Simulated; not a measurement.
# Simulated STM of Ni(100)-p(2x2)-Sb, hollow site, part 3 of 3

What would an STM show on Ni(100)-p(2x2)-Sb, hollow site at several biases?

Plane-wave DFT, PBE, built-in PAW (the session's first sound run).

So far. Step 2 (Relaxation): The work function of the upper face is 4.56 eV.

### Step 3. Band densities for the images (continued)

Level of this step: plane-wave DFT, PBE, built-in PAW; Tersoff-Hamann images.

Band density in the ca plane at fractional y = 0.250, with atoms of Ni and Sb within 0.2 Å of it.

Ten steps, logarithmic in the rise over the least value, from '0' (0.0 Å⁻³) to '9' (2.9 Å⁻³), each cell a mean:
```
00011110000000010000000000000000000000000000
00123542000001343100000000000000000000000000
00247984100013786200000000000000000000000000
00247984100013786200000000000000000000000000
00124542000001343100000000000000000000000000
00011110000000110000000000000000000000000000
00011100000000000000000000000000000000000000
00112321000001221000000000000000000000000000
00135763000002674100000000010000000000000000
00247984100014796200000011011000000000000000
00135763000002574100000000010000000000000000
00112321000001221000000000000000000000000000
00001000000000000000000000000000000000000000
```
Columns run along c (16.0 Å, from fractional 0.27 to 0.93 of the cell), rows up along a (5.0 Å). Atoms in or near the plane, at fractional coordinates: Ni at (0.35, 0.25), Ni at (0.35, 0.75), Ni at (0.49, 0.25), Ni at (0.50, 0.75), Sb at (0.64, 0.25).

By hand: a state at energy E under a flat barrier decays with κ = 0.512 √(barrier in eV) Å⁻¹. For the window at +0.1 V the mean barrier is 4.56 − (+0.05) = 4.51 eV, so κ = 1.09 Å⁻¹ for states at the zone centre; the fit gives 1.21 Å⁻¹. It is larger, as for states with momentum along the surface, which decay faster.

Over the biases and setpoints the corrugation runs from 0.81 to 1.1 Å.

### Step 4. The same run with other settings

A run with a changed input: it repeats the earlier run that gave the images with kpoints.mp_grid.grid from [12, 12, 1] to [3, 3, 1]; its output block differs too.

input.yaml reads:

```yaml
crystal:
  lattice:
    - [4.9780317396, 0.0, 0.0]
    - [0.0, 4.9780317396, 0.0]
    - [0.0, 0.0, 24.3038517732]
  atoms:
    - { symbol: Ni, position: [0.25, 0.25, 0.3497388019], spin: 0.7 }
    - { symbol: Ni, position: [0.25, 0.75, 0.3497388019], spin: 0.7 }
    - { symbol: Ni, position: [0.75, 0.25, 0.3497388019], spin: 0.7 }
    - { symbol: Ni, position: [0.75, 0.75, 0.3497388019], spin: 0.7 }
    - { symbol: Ni, position: [0.0, 0.0, 0.4221553067], spin: 0.7 }
    - { symbol: Ni, position: [0.0, 0.5, 0.4221553067], spin: 0.7 }
    - { symbol: Ni, position: [0.5, 0.0, 0.4221553067], spin: 0.7 }
    - { symbol: Ni, position: [0.5, 0.5, 0.4221553067], spin: 0.7 }
    - { symbol: Ni, position: [0.25, 0.25, 0.4949513014], spin: 0.7 }
    - { symbol: Ni, position: [0.25, 0.75, 0.4954818894], spin: 0.7 }
    - { symbol: Ni, position: [0.75, 0.25, 0.4954818894], spin: 0.7 }
    - { symbol: Ni, position: [0.75, 0.75, 0.4940515988], spin: 0.7 }
    - { symbol: Ni, position: [-0.0046323278, -0.0046323278, 0.5664529916], spin: 0.7 }
    - { symbol: Ni, position: [-0.0046323278, 0.5046323278, 0.5664529916], spin: 0.7 }
    - { symbol: Ni, position: [0.5046323278, -0.0046323278, 0.5664529916], spin: 0.7 }
    - { symbol: Ni, position: [0.5046323278, 0.5046323278, 0.5664529916], spin: 0.7 }
    - { symbol: Sb, position: [0.25, 0.25, 0.6394368606] }
magnetization:
  spin_polarized: true
kpoints:
  mp_grid: { grid: [3, 3, 1] }
hamiltonian:
  xc: pbe
scf:
  occupations: { method: fermi_dirac, width: 0.05 }
  convergence: { dr2_threshold: 1.0e-09 }
  n_extra_bands: 33
efield:
  axis: 3
  dipole_correction: true
  ramp_position: 0.97
  ramp_width: 0.06
output:
  band_densities: [{ e_range: [-0.5, 0] }, { e_range: [0, 0.5] }]
  write_potential: true
  write_density: true
  volumetric_format: npy
```

Command:

```bash
> dft run input.yaml --threads 4 --pin off --max-ram 12288MiB --backend cpu --events-out ev --progress --plain --runs-dir out
```

Numbers of over 12 decimals in the logs are rounded to 6 here.

The log of the run:

```text
[...]
Crystal: 17 atoms, lattice volume = 602.269 Å³
Basis set: ecut = 420 eV, 11845 PW (Γ)
Bands: 185, of which v1, the nominal top of the filled ones, is band 152 counted from 1 (151 counted from 0)
Symmetry: 8 space group operations
k-points: 3 of 9
[...]
Starting moments: Σ|m| = 11.2 μB on 16 of 17 sites
[...]
SCF iter   1: F=—  HF=-99898.645582 eV  |F-HF|=—  |Δ(HF+E_count)|=         —  Δρ=2.21e-2 (↑1.79e-2 ↓2.21e-2)  dr2=2.24e1  dr2_m=1.29e0  M=10.947 μB ∫|m|=11.806 μB  β_m=1.00  ethr=3.10e-3  p=0.000 e·Å  D=3.30e-6 V/Å  ΔV_dip=-0.00 eV  dr2_dipole=8.04e-1  V_vac-E_F(+/−)=7.01/7.01 eV  ⟨swp⟩=12.7  Hψ=6140  notcnv=0  defer=32
[...]
SCF iter  20: F=-99915.069216 eV  HF=-99915.069216 eV  |F-HF|=3.06e-10  |Δ(HF+E_count)|=  4.51e-10  Δρ=6.90e-8 (↑2.70e-8 ↓6.90e-8)  dr2=5.57e-11  dr2_m=3.25e-12  M=10.183 μB ∫|m|=11.602 μB  ethr=1.00e-12  p=0.044 e·Å  D=1.33e-2 V/Å  ΔV_dip=-0.32 eV  dr2_dipole=4.19e-12  V_vac-E_F(+/−)=4.59/4.91 eV  ⟨swp⟩=15.2  Hψ=4835  notcnv=0
SCF 1 converged in 20 iterations: F = -99915.069216 eV  dr2 = 5.57e-11
[...]
SCF converged after 20 iterations
Magnetization: 10.1830 μB (156.5915 up, 146.4085 down)
Absolute magnetization: 11.6126 μB (∫|ρ↑−ρ↓|, with the PAW one-centre terms)
[...]
Per-site moments (μB) at R_I (Å): [(0.826179, 1.026719), (0.791798, 1.026719), (0.791798, 1.026719), (0.829359, 1.026719), (0.737597, 1.023038), (0.737597, 1.023038), (0.737597, 1.023038), (0.737597, 1.023038), (0.774100, 1.026733), (0.695008, 1.016613), (0.695008, 1.016613), (0.575122, 1.017143), (0.462341, 1.007695), (0.462341, 1.007695), (0.462341, 1.007695), (0.462341, 1.007695), (-0.016505, 1.040268)]
Free energy (F): -99915.069216 eV
[...]
Internal energy: -99914.854959 eV  (E = F + TS)
E sigma→0 (E₀):  -99914.962087 eV
Entropy (-TS):   -0.214257 eV (-12.603 meV/atom)
Fermi energy:    2.594930 eV
Dipole field:    D = 0.013343 V/Å  (p = 0.044409 e·Å, saw-weighted, corrected)
Work function:   Φ+ = 4.5893 eV   Φ− = 4.9135 eV
[...]
--- Band table (eV; the first three rows and the last of 6) ---
  k-point 0 ↑: bands = [... 148 lower, 2.1267, 2.1896, 2.2295, 2.3671, 2.4183, 2.5518, 2.7102, 2.7102, ... 29 higher]
  k-point 1 ↑: bands = [... 148 lower, 1.9814, 1.9878, 2.0064, 2.0316, 2.0945, 2.0950, 2.1557, 2.3395, ... 29 higher]
  k-point 2 ↑: bands = [... 148 lower, 1.8102, 1.8373, 1.9749, 1.9805, 2.0008, 2.0568, 2.0667, 2.1378, ... 29 higher]
  k-point 2 ↓: bands = [... 148 lower, 2.5464, 2.5845, 2.6200, 2.7417, 2.8314, 2.8473, 2.8973, 2.9390, ... 29 higher]
--- Band densities, each state counted as filled ---
  window                                       electrons  max residual (eV)  cut levels
  e_range: [-0.5, 0]                2.888889 + 13.333333             1.3e-6           0
  e_range: [0, 0.5]                 0.888889 + 10.000000             9.0e-5           0
```

Wall time 67 s (4 threads of Arm Neoverse V1, shared host); peak memory 2.5 GiB.

```
                      quantity  this run  earlier run  difference
work function, upper face (eV)     4.589        4.565       0.024
work function, lower face (eV)     4.914        4.911      0.0026
 dipole along the normal (e·Å)   0.04441      0.04739     -0.0030
             total moment (μB)     10.18        9.632        0.55
decay constant at -0.5 V (Å⁻¹)     1.185        1.205      -0.020
decay constant at +0.5 V (Å⁻¹)     1.148        1.129       0.019
```

What moves beyond 0.01 in its unit (for the dipole 0.5 % and 5e-5 e·Å): total moment (+0.551 μB), dipole along the normal (-0.00298 e·Å), work function, upper face (+0.0244 eV), decay constant at -0.5 V (-0.0195 Å⁻¹) and decay constant at +0.5 V (+0.0191 Å⁻¹).

The change shows in the results, which are not taken further.

### Step 5. A changed input

Another changed input: it repeats the earlier run that gave the images with scf.convergence.dr2_threshold from 1e-09 to 0.0001; its output block differs too.

Changes to input.yaml since step 4:

```diff
@@ -26,3 +26,3 @@
 kpoints:
-  mp_grid: { grid: [3, 3, 1] }
+  mp_grid: { grid: [12, 12, 1] }
 hamiltonian:
@@ -31,3 +31,3 @@
   occupations: { method: fermi_dirac, width: 0.05 }
-  convergence: { dr2_threshold: 1.0e-09 }
+  convergence: { dr2_threshold: 0.0001 }
   n_extra_bands: 33
```

The log of the run:

```text
[...]
Crystal: 17 atoms, lattice volume = 602.269 Å³
Basis set: ecut = 420 eV, 11845 PW (Γ)
Bands: 185, of which v1, the nominal top of the filled ones, is band 152 counted from 1 (151 counted from 0)
Symmetry: 8 space group operations
k-points: 28 of 144
[...]
Starting moments: Σ|m| = 11.2 μB on 16 of 17 sites
[...]
SCF iter   1: F=—  HF=-99898.684857 eV  |F-HF|=—  |Δ(HF+E_count)|=         —  Δρ=2.62e-2 (↑1.88e-2 ↓2.62e-2)  dr2=2.20e1  dr2_m=1.91e0  M=12.157 μB ∫|m|=12.883 μB  β_m=1.00  ethr=3.10e-3  p=0.000 e·Å  D=3.30e-6 V/Å  ΔV_dip=-0.00 eV  dr2_dipole=7.28e-1  V_vac-E_F(+/−)=7.01/7.01 eV  ⟨swp⟩=10.2  Hψ=52128  notcnv=0  defer=511
[...]
SCF iter  12: F=-99914.929848 eV  HF=-99914.929853 eV  |F-HF|=5.36e-6  |Δ(HF+E_count)|=   2.96e-5  Δρ=2.96e-5 (↑9.08e-6 ↓2.96e-5)  dr2=7.90e-6  dr2_m=7.54e-7  M=9.632 μB ∫|m|=11.074 μB  ethr=2.69e-8  p=0.047 e·Å  D=1.42e-2 V/Å  ΔV_dip=-0.35 eV  dr2_dipole=2.35e-7  V_vac-E_F(+/−)=4.56/4.91 eV  ⟨swp⟩=13.8  Hψ=59663  notcnv=0
SCF 1 converged in 12 iterations: F = -99914.929848 eV  dr2 = 7.90e-6
[...]
solved again in the potential of the output density, not every published eigenvalue holds within its bar: in spin ↑, 29 eigenvalues moved, the lowest at band 8; the one that moved furthest (k=27, band 8), published at -100.729 eV, moved by -0.0101 eV, against a bar of 0.0100 eV; in spin ↓, 1 eigenvalue moved, the lowest at band 12; the one that moved furthest (k=27, band 12), published at -99.758 eV, moved by -0.0100 [...]
[...]
SCF converged after 12 iterations
Magnetization: 9.6323 μB (156.3161 up, 146.6839 down)
Absolute magnetization: 11.0841 μB (∫|ρ↑−ρ↓|, with the PAW one-centre terms)
[...]
Per-site moments (μB) at R_I (Å): [(0.797306, 1.026719), (0.756062, 1.026719), (0.756062, 1.026719), (0.770738, 1.026719), (0.711121, 1.023038), (0.711121, 1.023038), (0.711121, 1.023038), (0.711121, 1.023038), (0.751732, 1.026733), (0.657944, 1.016613), (0.657944, 1.016613), (0.566927, 1.017143), (0.425764, 1.007695), (0.425764, 1.007695), (0.425764, 1.007695), (0.425764, 1.007695), (-0.018118, 1.040268)]
Free energy (F): -99914.929848 eV
[...]
Internal energy: -99914.700727 eV  (E = F + TS)
E sigma→0 (E₀):  -99914.815287 eV
Entropy (-TS):   -0.229121 eV (-13.478 meV/atom)
Fermi energy:    2.609814 eV
Dipole field:    D = 0.013840 V/Å  (p = 0.046065 e·Å, saw-weighted, corrected)
Work function:   Φ+ = 4.5687 eV   Φ− = 4.9050 eV
[...]
--- Band table (eV; the first three rows and the last of 56) ---
  k-point 0 ↑: bands = [... 148 lower, 2.1356, 2.1525, 2.1594, 2.3669, 2.4116, 2.5336, 2.7158, 2.7158, ... 29 higher]
  k-point 1 ↑: bands = [... 148 lower, 2.1014, 2.1154, 2.1519, 2.3008, 2.3714, 2.4900, 2.6140, 2.7815, ... 29 higher]
  k-point 2 ↑: bands = [... 148 lower, 2.0428, 2.0541, 2.0630, 2.1433, 2.2575, 2.3341, 2.3778, 2.6165, ... 29 higher]
  k-point 27 ↓: bands = [... 148 lower, 2.3572, 2.4106, 2.6891, 2.6891, 2.8249, 2.8723, 2.8960, 2.8960, ... 29 higher]
--- Band densities, each state counted as filled ---
  window                                       electrons  max residual (eV)  cut levels
  e_range: [-0.5, 0]                3.194444 + 12.243056             4.2e-4           0
  e_range: [0, 0.5]                  1.722222 + 9.333333             4.7e-4           0
```

The job ended after 8.2 min (4 threads; peak memory 6.7 GiB; 32 min of CPU time).

```
                      quantity  this run  earlier run  difference
work function, upper face (eV)     4.569        4.565      0.0037
work function, lower face (eV)     4.905        4.911     -0.0059
 dipole along the normal (e·Å)   0.04606      0.04739     -0.0013
             total moment (μB)     9.632        9.632      7.1e-4
decay constant at -0.5 V (Å⁻¹)     1.205        1.205      1.8e-4
decay constant at +0.5 V (Å⁻¹)     1.129        1.129      1.9e-4
```

What moves beyond 0.01 in its unit (for the dipole 0.5 % and 5e-5 e·Å): dipole along the normal (-0.00133 e·Å).

The change shows in the results, which are not taken further.

### Step 6. What came out

| Property | Result |
| --- | --- |
| work function | 4.56 eV |
| filled states, sample bias -0.1 V, setpoint the mean density at 4 Å | corrugation 0.90 Å, highest over Sb |
| filled states, sample bias -0.5 V, setpoint the mean density at 4 Å | corrugation 1.0 Å, highest over Sb |
| filled states, sample bias -1 V, setpoint the mean density at 4 Å | corrugation 1.1 Å, highest over Sb |
| empty states, sample bias +0.1 V, setpoint the mean density at 4 Å | corrugation 0.81 Å, highest over Sb |
| empty states, sample bias +0.5 V, setpoint the mean density at 4 Å | corrugation 0.86 Å, highest over Sb |
| empty states, sample bias +1 V, setpoint the mean density at 4 Å | corrugation 0.94 Å, highest over Sb |

What this shows: The bright spots lie over Sb in the filled states and over Sb in the empty states, with corrugations from 0.81 to 1.1 Å. Between 3 and 5 Å the density falls as exp(−2κz) with κ from 1.11 to 1.23 Å⁻¹, so the current drops by a factor of 9.1 to 12 per ångström. A spin-polarised tip changes the corrugation; over all biases run the largest change is from 1.0 to 0.99 Å. Windows of 0.1 eV or less hold few states of the mesh, so their images are sensitive to sampling. The Tersoff-Hamann model takes an s-wave tip and leaves out forces between tip and sample. Images nearer than 3 Å are at the edge of what it can describe. The in-plane cell was held at the value typed in, not relaxed. The magnetic order is the one reached from the typed start; other orders were not compared. Spin-orbit coupling is left out, which matters for the bands of elements this heavy.

[Logs are printed without paths, hosts, clocks, repeated set-up lines and the standing remarks that a program may print on its own settings, such as how far it seeks lower states.]

[Hosts, paths, dates, database ids (printed as entryN), source tags and the programs' standing remarks are cut or masked in the printed files.]
